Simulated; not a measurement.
# The hBN bilayer (AB) between two gates, part 2 of 3

Aim: screening and gap of the neutral hBN bilayer (AB) between oppositely charged gates.

Plane-wave DFT, PBE-D3(BJ), built-in PAW (the session's first sound run).

So far, gap on the k-mesh (eV): step 2 (relaxation) 4.49.

### 3. Gated layer, displacement field 0, start network

The slab is cut off from its images along the normal. Two sheets of opposite charge stand for the gates, so the stack stays neutral in a displacement field; barriers ahead of the sheets keep electrons from leaking to them. The uncharged case sets the zero.

The cell differs from the one that the last finished run ended in (c 37.400 → 36.541 Å).

The input, input.yaml:

```yaml
crystal:
  lattice:
    - [2.507647878, 0.0, 0.0]
    - [-1.253823939, 2.1716867661, 0.0]
    - [0.0, 0.0, 36.5412825128]
  atoms:
    - { symbol: "N", position: [0.6666666667, 0.3333333333, 0.4542807165] }
    - { symbol: B, position: [0.3333333333, 0.6666666667, 0.4543049636] }
    - { symbol: "N", position: [0.0, 0.0, 0.5457192835] }
    - { symbol: B, position: [0.6666666667, 0.3333333333, 0.5456759975] }
  periodic: [true, true, false]
  symmetry: { detect: true }
kpoints:
  mp_grid: { grid: [36, 36, 1] }
  band_path:
    path: [[0, 0, 0], [0.5, 0, 0], [0.33333333, 0.33333333, 0], [0, 0, 0]]
    npoints: 16
hamiltonian:
  xc: pbe
  dispersion: d3bj
scf:
  occupations: { method: fermi_dirac, width: 0.02585 }
  convergence: { dr2_threshold: 1.0e-10 }
output:
  forces: true
  eigenvalues: true
  dos: { projected: true, e_range: [-3, 3], de: 0.01 }
  write_potential: true
  write_density: true
  volumetric_format: npy
  elf: true
external_charges:
  - { charge: 0, barrier: 10, axis: 3, height: 23.441, sigma: 0.25 }
  - { charge: 0, barrier: 10, axis: 3, height: 13.1, sigma: 0.25 }
```

On the command line:

```bash
> dft run input.yaml --threads 2 --pin off --max-ram 4096MiB --backend cpu --events-out ev --progress --plain --runs-dir out
```

Numbers of over 12 decimals in the logs are rounded to 6 here.

Output:

```text
[...]
Crystal: 4 atoms, lattice volume = 198.997 Å³
Basis set: ecut = 420 eV, 3861 PW (Γ), exchange–correlation on 36×36×500 points (8 copies of the dense FFT grid, shifted against one another)
Bands: 12, of which v1, the nominal top of the filled ones, is band 8 counted from 1 (7 counted from 0)
Symmetry: 6 space group operations
[...]
k-points: 127 of 1296 (time reversal used)
[...]
SCF iter   1: F=—  HF=-1085.254399 eV  |F-HF|=—  |Δ(HF+E_count)|=         —  Δρ=1.30e-3  dr2=2.66e-3  ethr=1.77e-3  ⟨swp⟩=13.6  Hψ=17314  notcnv=0
[...]
SCF iter   9: F=-1085.255809 eV  HF=-1085.255809 eV  |F-HF|=1.51e-10  |Δ(HF+E_count)|=  7.57e-11  Δρ=4.86e-8  dr2=3.02e-12  ethr=1.00e-12  ⟨swp⟩=12.4  Hψ=12689  notcnv=0
SCF 1 converged in 9 iterations: F = -1085.255809 eV  dr2 = 3.02e-12
[...]
NSCF: frozen V_eff on 49 k-points
[...]
SCF converged after 9 iterations
Free energy (F): -1085.255809 eV
[...]
Internal energy: -1085.255809 eV  (E = F + TS)
E sigma→0 (E₀):  -1085.255809 eV
Fermi energy:    -3.545292 eV
[...]
--- Forces (eV/Å), atoms and charges each counted from 1 ---
  atom   1  N      0.00000000     0.00000000    -0.00064703
  atom   2  B      0.00000000    -0.00000000     0.00218278
  atom   3  N      0.00000000     0.00000000     0.00020365
  atom   4  B      0.00000000    -0.00000000    -0.00173142
  external charge   1     0.00000000     0.00000000     0.00169585
  external charge   2     0.00000000     0.00000000    -0.00170471
  max |Σ_I F_I| component, the external charges' with the atoms': 8.77e-7 eV/Å
--- Band table (eV; the first three rows and the last of 127) ---
  k-point 0: bands = [... 4 lower, -7.2217, -7.2217, -7.1138, -7.1138, -0.6248, 0.3478, 2.5080, 5.7010]
  k-point 1: bands = [... 4 lower, -7.2865, -7.2519, -7.1786, -7.1438, -0.5976, 0.3712, 2.5239, 5.6671]
  k-point 2: bands = [... 4 lower, -7.4766, -7.3688, -7.3398, -7.2317, -0.5172, 0.4407, 2.5700, 5.5986]
  k-point 126: bands = [... 4 lower, -13.0349, -12.9350, -5.9078, -5.7851, -1.2451, -1.0798, 6.3428, 6.5407]
```

Run time: 28 s. Hardware: 2 threads of Intel Xeon at 2.70GHz, shared host; peak memory 0.63 GiB.

The column dr2 measures how far the density is from self-consistency, as an energy; F and HF (Harris–Foulkes) agree once it is small.

This step gave:

* gap on the k-mesh: 4.494 eV
* gap along the path: 4.494 eV
* smallest direct gap along the path: 4.540 eV
* gap, the smaller of path and mesh: 4.494 eV
* potential beyond the upper barrier and gate, less the barrier, from the Fermi level: 3.602 eV

Running mean over a fixed 2.8 Å (it still follows the layers) of the planar mean; beyond a gate it holds the 10 eV model barrier. Table of electron's electrostatic potential energy less the Fermi level by z:

| z (Å) | electron's electrostatic potential energy less the Fermi level (eV) |
| --- | --- |
| 4 | 13.5 |
| 5 | 13.5 |
| 6 | 13.5 |
| 7 | 13.5 |
| 8 | 13.5 |
| 9 | 13.5 |
| 10 | 13.5 |
| 11 | 13.5 |
| 12 | 12.4 |
| 13 | 8.85 |
| 14 | 5.15 |
| 15 | 0.126 |
| 16 | -6.98 |
| 17 | -7.24 |
| 18 | -2.94 |
| 19 | -6.06 |
| 20 | -7.26 |
| 21 | -4.97 |
| 22 | 3.16 |
| 23 | 6.99 |
| 24 | 10.6 |
| 25 | 13.5 |
| 26 | 13.6 |
| 27 | 13.6 |
| 28 | 13.6 |
| 29 | 13.6 |
| 30 | 13.6 |
| 31 | 13.6 |
| 32 | 13.6 |
| 33 | 13.6 |

The density of states has structure finer than the step of the table below, so its rows give means over 0.1 eV, whole bins alone (the curve runs from -3 to 3 eV). Peaks (eV: height): 2.28: 1.02, 2.38: 2.85, 2.49: 1.52, 2.82: 3.02.

The density of states by energy, zero at the Fermi level of the run, which the smearing sets inside the gap; means over each step:

energy (eV), density of states (states/eV a cell) and a bar:
```
     -2.9       1.08 ##################
     -2.8       0.97 ################
     -2.7       0.85 ##############
     -2.6       0.78 #############
     -2.5       0.71 ############
     -2.4       0.61 ##########
     -2.3       0.47 ########
     -2.2       0.04 #
     -2.1       0.00 
     -2.0       0.00 
     -1.9       0.00 
     -1.8       0.00 
     -1.7       0.00 
     -1.6       0.00 
     -1.5       0.00 
     -1.4       0.00 
     -1.3       0.00 
     -1.2       0.00 
     -1.1       0.00 
     -1.0       0.00 
     -0.9       0.00 
     -0.8       0.00 
     -0.7       0.00 
     -0.6       0.00 
     -0.5       0.00 
     -0.4       0.00 
     -0.3       0.00 
     -0.2       0.00 
     -0.1       0.00 
      0.0       0.00 
      0.1       0.00 
      0.2       0.00 
      0.3       0.00 
      0.4       0.00 
      0.5       0.00 
      0.6       0.00 
      0.7       0.00 
      0.8       0.00 
      0.9       0.00 
      1.0       0.00 
      1.1       0.00 
      1.2       0.00 
      1.3       0.00 
      1.4       0.00 
      1.5       0.00 
      1.6       0.00 
      1.7       0.00 
      1.8       0.00 
      1.9       0.00 
      2.0       0.00 
      2.1       0.00 
      2.2       0.00 
      2.3       0.95 ################
      2.4       1.69 ############################
      2.5       1.27 #####################
      2.6       1.16 ###################
      2.7       1.19 ####################
      2.8       1.82 ##############################
      2.9       1.58 ##########################
```

Projected DOS per atom over height of the atomic layer and energy from the Fermi level. Layers: BN BN from below.

Ten even steps from '0' (0.000 states/eV) to '9' (0.430 states/eV), each cell a mean:
```
79
76
82
00
00
00
00
00
00
00
00
00
00
00
00
00
00
00
00
13
44
56
```
Columns: height of the atomic layer (Å) from 16.6 to 19.9; rows upwards: energy from the Fermi level (eV) from -2.98 to 2.97.

Electronic bands along the path, in eV, zero at the Fermi level of the run, which the smearing sets inside the gap:

| point | band 5 | band 6 | band 7 | band 8 | band 9 | band 10 | band 11 | band 12 |
| --- | --- | --- | --- | --- | --- | --- | --- | --- |
| Γ | -3.68 | -3.68 | -3.57 | -3.57 | 2.92 | 3.89 | 6.05 | 9.25 |
| halfway | -6.40 | -5.49 | -5.29 | -5.18 | 4.81 | 5.41 | 6.11 | 7.55 |
| M | -6.47 | -6.36 | -3.37 | -3.05 | 2.25 | 2.80 | 7.42 | 7.52 |
| halfway | -7.81 | -7.70 | -2.98 | -2.70 | 2.36 | 2.76 | 9.21 | 9.39 |
| K | -9.49 | -9.39 | -2.36 | -2.24 | 2.30 | 2.47 | 9.89 | 10.09 |
| halfway | -6.25 | -6.14 | -5.89 | -5.02 | 5.47 | 5.57 | 5.74 | 7.33 |
| Γ | -3.68 | -3.68 | -3.57 | -3.57 | 2.92 | 3.89 | 6.05 | 9.25 |

The electronic bands as a text plot (rows in eV, shown from -10.2 to 7.2 only):

```
    6.8 |            +  ++                       ++
    6.1 |+++++++++++  ++                           +  +++++++++++
    5.4 |        +++++                             ++++++
    4.7 |    +++++++ +++                         ++   ++++++
    3.9 |++++  ++       ++                      +        ++++++++
    3.2 |++++++          ++++                +++            +++++
    2.5 |                 +++++++++++++++++++
    1.7 |
    1.0 |
    0.3 |
   -0.4 |
   -1.2 |
   -1.9 |                                *
   -2.6 |                       ***************
   -3.3 |**              ***********         ****              **
   -4.1 | ******      ******                    ***       ******
   -4.8 |    ****** *****                        *****   ****
   -5.5 |      * *******                           *  ****
   -6.2 |    ******** **********                    ********
   -7.0 |****   ****           ***               ***  ****  *****
   -7.7 |*******   **             ***           *   **    *******
   -8.4 |           **              ***      ***   *
   -9.2 |             **              *******   ***
   -9.9 |               *              **********
         Γ                   M           K                      Γ
```

Valence density in the ca plane at fractional y = 0.333, with atoms of N and B within 0.2 Å of it. It is the smooth field of the valence electrons, not physical close to the nuclei.

Values in e/Å³, 5 rows by 16 columns, each cell a mean:
```
0.0 0.0 0.0 0.0 0.0 0.0 0.0 1.0 1.6 0.1 0.2 0.8 0.2 0.0 0.0 0.0
0.0 0.0 0.0 0.0 0.0 0.0 0.0 1.6 2.5 0.1 0.2 0.5 0.2 0.0 0.0 0.0
0.0 0.0 0.0 0.0 0.0 0.0 0.0 1.0 1.5 0.1 0.2 0.8 0.2 0.0 0.0 0.0
0.0 0.0 0.0 0.0 0.0 0.0 0.0 0.4 0.5 0.1 0.2 0.9 0.2 0.0 0.0 0.0
0.0 0.0 0.0 0.0 0.0 0.0 0.0 0.4 0.5 0.1 0.2 0.9 0.2 0.0 0.0 0.0
```
Columns run along c (16.0 Å, from fractional 0.24 to 0.67 of the cell), rows up along a (2.5 Å). Atoms in or near the plane, at fractional coordinates: N at (0.45, 0.67), B at (0.55, 0.67).

Electrostatic potential energy in the ca plane at fractional y = 0.333, with atoms of N and B within 0.2 Å of it. With pseudopotentials it is smooth inside the atoms' cores, unlike the true potential.

Ten even steps from '0' (-47 eV) to '9' (10 eV), each cell a mean:
```
99999999999998888887742578887642467888888999
99999999999998888887500268887510157888888999
99999999999998888887500168887500057888888999
99999999999998888887610278887620167888888999
99999999999998888887754678887754577888888999
99999999999998888887765677888766678888888999
99999999999998888887765677888765678888888999
99999999999998888887766678888765678888888999
```
Columns run along c (16.0 Å, from fractional 0.24 to 0.67 of the cell; values clipped at the 3rd and 97th percentile), rows up along a (2.5 Å). Atoms in or near the plane, at fractional coordinates: N at (0.45, 0.67), B at (0.55, 0.67).

ELF in the ca plane at fractional y = 0.333, with atoms of N and B within 0.2 Å of it. It is the smooth field of the valence electrons, not physical close to the nuclei.

Values, 5 rows by 16 columns, each cell a mean:
```
0.00 0.00 0.00 0.00 0.00 0.01 0.22 0.72 0.73 0.24 0.30 0.52 0.32 0.02 0.00 0.00
0.00 0.00 0.00 0.00 0.00 0.01 0.31 0.65 0.51 0.29 0.19 0.07 0.22 0.02 0.00 0.00
0.00 0.00 0.00 0.00 0.00 0.01 0.21 0.72 0.74 0.23 0.30 0.54 0.31 0.02 0.00 0.00
0.00 0.00 0.00 0.00 0.00 0.00 0.07 0.41 0.49 0.09 0.36 0.70 0.37 0.03 0.00 0.00
0.00 0.00 0.00 0.00 0.00 0.00 0.07 0.43 0.51 0.10 0.36 0.70 0.37 0.03 0.00 0.00
```
Columns run along c (16.0 Å, from fractional 0.24 to 0.67 of the cell), rows up along a (2.5 Å). Atoms in or near the plane, at fractional coordinates: N at (0.45, 0.67), B at (0.55, 0.67).

The gap, the smaller of path and mesh, is 4.494 eV.

### 4. Gated layer, displacement field 0.905 V/nm

input.yaml, as its differences from that of step 3:

```diff
@@ -26,3 +26,2 @@
   eigenvalues: true
-  dos: { projected: true, e_range: [-3, 3], de: 0.01 }
   write_potential: true
@@ -30,5 +29,6 @@
   volumetric_format: npy
-  elf: true
 external_charges:
   - { charge: 0, barrier: 10, axis: 3, height: 23.441, sigma: 0.25 }
+  - { charge: -0.002723, axis: 3, height: 24.941, sigma: 0.5 }
   - { charge: 0, barrier: 10, axis: 3, height: 13.1, sigma: 0.25 }
+  - { charge: 0.002723, axis: 3, height: 11.6, sigma: 0.5 }
```

Output:

```text
[...]
Crystal: 4 atoms, lattice volume = 198.997 Å³
Basis set: ecut = 420 eV, 3861 PW (Γ), exchange–correlation on 36×36×500 points (8 copies of the dense FFT grid, shifted against one another)
Bands: 12, of which v1, the nominal top of the filled ones, is band 8 counted from 1 (7 counted from 0)
Symmetry: 6 space group operations
[...]
k-points: 127 of 1296 (time reversal used)
[...]
SCF iter   1: F=—  HF=-1088.829771 eV  |F-HF|=—  |Δ(HF+E_count)|=         —  Δρ=7.08e-2  dr2=1.01e1  ethr=3.10e-3  ⟨swp⟩=13.2  Hψ=18663  notcnv=0
[...]
SCF iter  11: F=-1085.254437 eV  HF=-1085.254437 eV  |F-HF|=8.28e-11  |Δ(HF+E_count)|=  1.51e-10  Δρ=1.94e-7  dr2=7.65e-11  ethr=1.00e-12  ⟨swp⟩=11.9  Hψ=16992  notcnv=0
SCF 1 converged in 11 iterations: F = -1085.254437 eV  dr2 = 7.65e-11
[...]
SCF converged after 11 iterations
Free energy (F): -1085.254437 eV
[...]
Internal energy: -1085.254437 eV  (E = F + TS)
E sigma→0 (E₀):  -1085.254437 eV
Fermi energy:    -3.532994 eV
[...]
--- Forces (eV/Å), atoms and charges each counted from 1 ---
  atom   1  N      0.00000000     0.00000000    -0.02325129
  atom   2  B      0.00000000    -0.00000000     0.02411901
  atom   3  N      0.00000000     0.00000000    -0.02262150
  atom   4  B     -0.00000000    -0.00000000     0.02193530
  external charge   1     0.00000000     0.00000000     0.00161548
  external charge   2     0.00000000     0.00000000    -0.00012334
  external charge   3     0.00000000     0.00000000    -0.00179016
  external charge   4     0.00000000     0.00000000     0.00012303
  max |Σ_I F_I| component, the external charges' with the atoms': 6.52e-6 eV/Å
--- Band table (eV; the first three rows and the last of 127) ---
  k-point 0: bands = [... 4 lower, -7.2798, -7.2798, -7.0565, -7.0565, -0.6534, 0.3683, 2.5118, 5.6447]
  k-point 1: bands = [... 4 lower, -7.3446, -7.3099, -7.1214, -7.0866, -0.6263, 0.3919, 2.5278, 5.6142]
  k-point 2: bands = [... 4 lower, -7.5347, -7.3978, -7.3116, -7.1745, -0.5463, 0.4617, 2.5740, 5.5498]
  k-point 126: bands = [... 4 lower, -13.0923, -12.8776, -5.9655, -5.7276, -1.3032, -1.0225, 6.3570, 6.4775]
```

The job ended after 29 s (2 threads; peak memory 0.62 GiB).

Numbers from this step:

- gap on the k-mesh: 4.418 eV
- gap along the path: 4.418 eV
- smallest direct gap along the path: 4.424 eV
- gap, the smaller of path and mesh: 4.418 eV
- potential beyond the upper barrier and gate, less the barrier, from the Fermi level: 4.006 eV

The electronic bands at the labelled points (eV, zero at the Fermi level of the run, which the smearing sets inside the gap):

| point | band 5 | band 6 | band 7 | band 8 | band 9 | band 10 | band 11 | band 12 |
| --- | --- | --- | --- | --- | --- | --- | --- | --- |
| Γ | -3.75 | -3.75 | -3.52 | -3.52 | 2.88 | 3.90 | 6.04 | 9.18 |
| halfway | -6.42 | -5.49 | -5.36 | -5.14 | 4.76 | 5.41 | 6.11 | 7.54 |
| M | -6.54 | -6.31 | -3.41 | -3.03 | 2.22 | 2.81 | 7.35 | 7.56 |
| halfway | -7.88 | -7.66 | -3.03 | -2.68 | 2.32 | 2.78 | 9.15 | 9.43 |
| K | -9.56 | -9.34 | -2.43 | -2.19 | 2.23 | 2.51 | 9.89 | 10.01 |
| halfway | -6.32 | -6.10 | -5.92 | -5.02 | 5.37 | 5.58 | 5.79 | 7.31 |
| Γ | -3.75 | -3.75 | -3.52 | -3.52 | 2.88 | 3.90 | 6.04 | 9.18 |

The electronic bands as a text plot (rows in eV, shown from -10.2 to 7.2 only):

```
    6.8 |           ++  ++++                     ++
    6.1 |+++++++++++++++                           ++++++++++++++
    5.4 |        +++++                             ++++++
    4.7 |    +++++++ +++                         ++   ++++++
    3.9 |++++  ++       ++                      +        +  +++++
    3.2 |++++++          ++++                +++          +++++++
    2.5 |                 +++++++++++++++++++++
    1.8 |
    1.0 |
    0.3 |
   -0.4 |
   -1.1 |
   -1.9 |                               **
   -2.6 |                       ***************
   -3.3 |***             ***********         ****              **
   -4.0 |*******      ******                   ****       *******
   -4.8 |   ******* **  *                        ***** ******
   -5.5 |      * *******                           *  ******
   -6.2 |      ****** **********                    ********
   -6.9 |****** ****           ***               ***  ****  *****
   -7.7 | ******   **             ***           *** **    ******
   -8.4 |*          **              ***      ***   *            *
   -9.1 |            ***              *******   ***
   -9.8 |             ***              **********
         Γ                   M           K                      Γ
```

The gap, the smaller of path and mesh, is 4.418 eV.

### 5. Gated layer, displacement field 1.81 V/nm

input.yaml, as its differences from that of step 4:

```diff
@@ -31,4 +31,4 @@
   - { charge: 0, barrier: 10, axis: 3, height: 23.441, sigma: 0.25 }
-  - { charge: -0.002723, axis: 3, height: 24.941, sigma: 0.5 }
+  - { charge: -0.005446, axis: 3, height: 24.941, sigma: 0.5 }
   - { charge: 0, barrier: 10, axis: 3, height: 13.1, sigma: 0.25 }
-  - { charge: 0.002723, axis: 3, height: 11.6, sigma: 0.5 }
+  - { charge: 0.005446, axis: 3, height: 11.6, sigma: 0.5 }
```

Output:

```text
[...]
Crystal: 4 atoms, lattice volume = 198.997 Å³
Basis set: ecut = 420 eV, 3861 PW (Γ), exchange–correlation on 36×36×500 points (8 copies of the dense FFT grid, shifted against one another)
Bands: 12, of which v1, the nominal top of the filled ones, is band 8 counted from 1 (7 counted from 0)
Symmetry: 6 space group operations
[...]
k-points: 127 of 1296 (time reversal used)
[...]
max |Σ_I F_I| component, the external charges' with the atoms': 1.18e-6 eV/Å
--- Band table (eV; the first three rows and the last of 127) ---
  k-point 0: bands = [... 4 lower, -7.3385, -7.3385, -6.9996, -6.9996, -0.7109, 0.4067, 2.5207, 5.5865]
  k-point 1: bands = [... 4 lower, -7.4033, -7.3686, -7.0645, -7.0297, -0.6840, 0.4305, 2.5368, 5.5562]
  k-point 2: bands = [... 4 lower, -7.5934, -7.4565, -7.2547, -7.1177, -0.6046, 0.5009, 2.5833, 5.4927]
  k-point 126: bands = [... 4 lower, -13.1496, -12.8207, -6.0238, -5.6705, -1.3619, -0.9657, 6.3649, 6.4118]
[key lines of the parts left out:]
SCF converged after 11 iterations
Free energy (F): -1085.250934 eV
Fermi energy:    -3.526774 eV
```

Wall time 34 s (2 threads); peak memory 0.62 GiB.

The gap, the smaller of path and mesh, is 4.309 eV.

### 6. Gated layer, displacement field 2.71 V/nm

input.yaml, as its differences from that of step 5:

```diff
@@ -31,4 +31,4 @@
   - { charge: 0, barrier: 10, axis: 3, height: 23.441, sigma: 0.25 }
-  - { charge: -0.005446, axis: 3, height: 24.941, sigma: 0.5 }
+  - { charge: -0.008169, axis: 3, height: 24.941, sigma: 0.5 }
   - { charge: 0, barrier: 10, axis: 3, height: 13.1, sigma: 0.25 }
-  - { charge: 0.005446, axis: 3, height: 11.6, sigma: 0.5 }
+  - { charge: 0.008169, axis: 3, height: 11.6, sigma: 0.5 }
```

Output:

```text
[...]
Crystal: 4 atoms, lattice volume = 198.997 Å³
Basis set: ecut = 420 eV, 3861 PW (Γ), exchange–correlation on 36×36×500 points (8 copies of the dense FFT grid, shifted against one another)
Bands: 12, of which v1, the nominal top of the filled ones, is band 8 counted from 1 (7 counted from 0)
Symmetry: 6 space group operations
[...]
k-points: 127 of 1296 (time reversal used)
[...]
max |Σ_I F_I| component, the external charges' with the atoms': 1.32e-5 eV/Å
--- Band table (eV; the first three rows and the last of 127) ---
  k-point 0: bands = [... 4 lower, -7.3978, -7.3978, -6.9433, -6.9433, -0.7913, 0.4570, 2.5348, 5.5274]
  k-point 1: bands = [... 4 lower, -7.4626, -7.4279, -7.0081, -6.9734, -0.7647, 0.4810, 2.5510, 5.4956]
  k-point 2: bands = [... 4 lower, -7.6527, -7.5158, -7.1983, -7.0613, -0.6860, 0.5521, 2.5979, 5.4316]
  k-point 126: bands = [... 4 lower, -13.2065, -12.7643, -6.0827, -5.6140, -1.4213, -0.9093, 6.3437, 6.3666]
[key lines of the parts left out:]
SCF converged after 11 iterations
Free energy (F): -1085.245301 eV
Fermi energy:    -3.525054 eV
```

It took 33 s on 2 threads; peak memory 0.62 GiB.

The gap, the smaller of path and mesh, is 4.193 eV.

[end of part 2 of 3]

[Logs are printed without paths, hosts, clocks, repeated set-up lines and the standing remarks that a program may print on its own settings, such as how far it seeks lower states.]

[Hosts, paths, dates, database ids (printed as entryN), source tags and the programs' standing remarks are cut or masked in the printed files.]

[Maps of the electrostatic potential energy from the program leave out the sawtooth potential of an applied field or a dipole correction, so their vacuum need not be flat; planar profiles and work functions include it.]
